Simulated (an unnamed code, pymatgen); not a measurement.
# MgMn2Al2: how the pattern answers the Al site 2 moved along a free direction

Space group I4/mmm (no. 139), a = 3.8640 Å, c = 11.4939 Å.

```csv
site,atom,x,y,z
4d,Mn,0,1/2,1/4
4e,Al,1/2,1/2,0.1109
2a,Mg,0,0,0
```

The structure is made up (other elements in a known structure type) and was relaxed with DFT (PBE) in that symmetry; it need not be stable.

Simulated with pymatgen: kinematic powder X-ray diffraction, neutral independent atoms without anomalous dispersion, Lorentz-polarisation factor of an unpolarised beam without monochromator; isotropic B of 1.15 Å² (Mn), 1.2 Å² (Al) and 1.26 Å² (Mg).

Radiation: X-rays of λ = 0.7293 Å; lines of intensity 0.1 or more. Sites are counted in the order of the table. The series: the Al site 2 moved along a free direction, symmetry kept. The site goes to (0.5000, 0.5000, 0.1087); (0.5000, 0.5000, 0.1019) at the smallest and largest shift.

The cell is held, so positions stay and only intensities move (strongest line of each pattern = 100).

| 2θ (°) | hkl | shift (Å) = 0 | 0.0259 | 0.1036 |
| --- | --- | --- | --- | --- |
| 7.28 | 002 | 59.8 | 56.2 | 46.6 |
| 11.43 | 101 | 3.6 | 3.7 | 4.2 |
| 14.58 | 004 | 13.6 | 13.7 | 14.2 |
| 15.34 | 110 | 3.3 | 3.2 | 3.0 |
| 15.40 | 103 | 16.8 | 15.2 | 11.0 |
| 17.00 | 112 | 100.0 | 100.0 | 100.0 |
| 21.23 | 114 | 43.3 | 41.8 | 36.9 |
| 21.27 | 105 | 13.6 | 13.7 | 13.6 |
| 21.76 | 200 | 39.2 | 38.5 | 36.3 |
| 21.95 | 006 | 6.7 | 7.0 | 7.8 |
| 22.97 | 202 | 10.3 | 9.7 | 8.1 |
| 24.64 | 211 | 0.7 | 0.8 | 0.8 |
| 26.29 | 204 | 8.0 | 8.1 | 8.4 |
| 26.77 | 213 | 5.9 | 5.4 | 3.9 |
| 26.89 | 116 | 12.1 | 11.0 | 8.4 |
| 27.93 | 107 | 0.2 | 0.4 | 1.2 |
| 29.41 | 008 | 5.8 | 5.5 | 4.2 |
| 30.61 | 215 | 7.8 | 7.8 | 7.8 |
| 30.96 | 220 | 11.0 | 10.8 | 10.2 |
| 31.10 | 206 | 7.5 | 7.8 | 8.8 |
| 31.85 | 222 | 2.9 | 2.8 | 2.3 |
| 33.10 | 301 | 0.1 | 0.1 | 0.2 |
| 33.33 | 118 | 0.7 | 0.9 | 1.6 |
| 34.38 | 224 | 2.6 | 2.6 | 2.8 |
| 34.73 | 310 | 0.3 | 0.3 | 0.3 |
| 34.76 | 303 | 1.1 | 1.0 | 0.7 |
| 35.00 | 109 | 0.3 | 0.3 | 0.2 |
| 35.53 | 312 | 14.2 | 14.2 | 14.2 |
| 35.68 | 217 | 0.2 | 0.3 | 0.9 |
| 36.88 | 208 | 9.0 | 8.4 | 6.5 |
| 36.99 | 0 0 10 | 0.1 | <0.1 | <0.1 |
| 37.84 | 314 | 9.5 | 9.2 | 8.1 |
| 37.87 | 305 | 1.6 | 1.6 | 1.6 |
| 38.28 | 226 | 3.1 | 3.2 | 3.6 |
| 39.97 | 321 | 0.1 | 0.1 | 0.1 |

Among lines that reach an intensity of 2 and stay in both lists, at shift (Å) = 0.1036 206 rises most in proportion (7.5 to 8.8) and 103 falls most (16.8 to 11.0). Each list is scaled to its own strongest line, so a change of that line moves all others; ratios of lines are what counts.

Q: Read shift (Å) from I(206) = 8.19, I(103) = 13.75.

The ratio I(206)/I(103) runs 0.444 at 0, 0.514 at 0.0259, 0.798 at 0.1036. The sample's 0.596 interpolates to 0.052 on a logarithmic scale of the ratio; the value used was 0.0518.

Wall times in the study that this comes from, which may hold more runs than are used here (MgMn2Al2), all on 4 threads of AMD EPYC 9B45 (Zen 5), shared host:

| program | run | level | atoms | k-mesh | cutoff | runs | wall time |
| --- | --- | --- | --- | --- | --- | --- | --- |
| pymatgen | X-ray powder pattern | – | – | – | – | 4 | 0.85 to 0.91 s each |
| unnamed code | cell relaxation | PBE, spin-polarised | 5 | 9×9×9 | 420 eV | 1 | 20 s |

[Logs are printed without paths, hosts, clocks, repeated set-up lines and the standing remarks that a program may print on its own settings, such as how far it seeks lower states.]

[A formula made up here can match a known compound.]
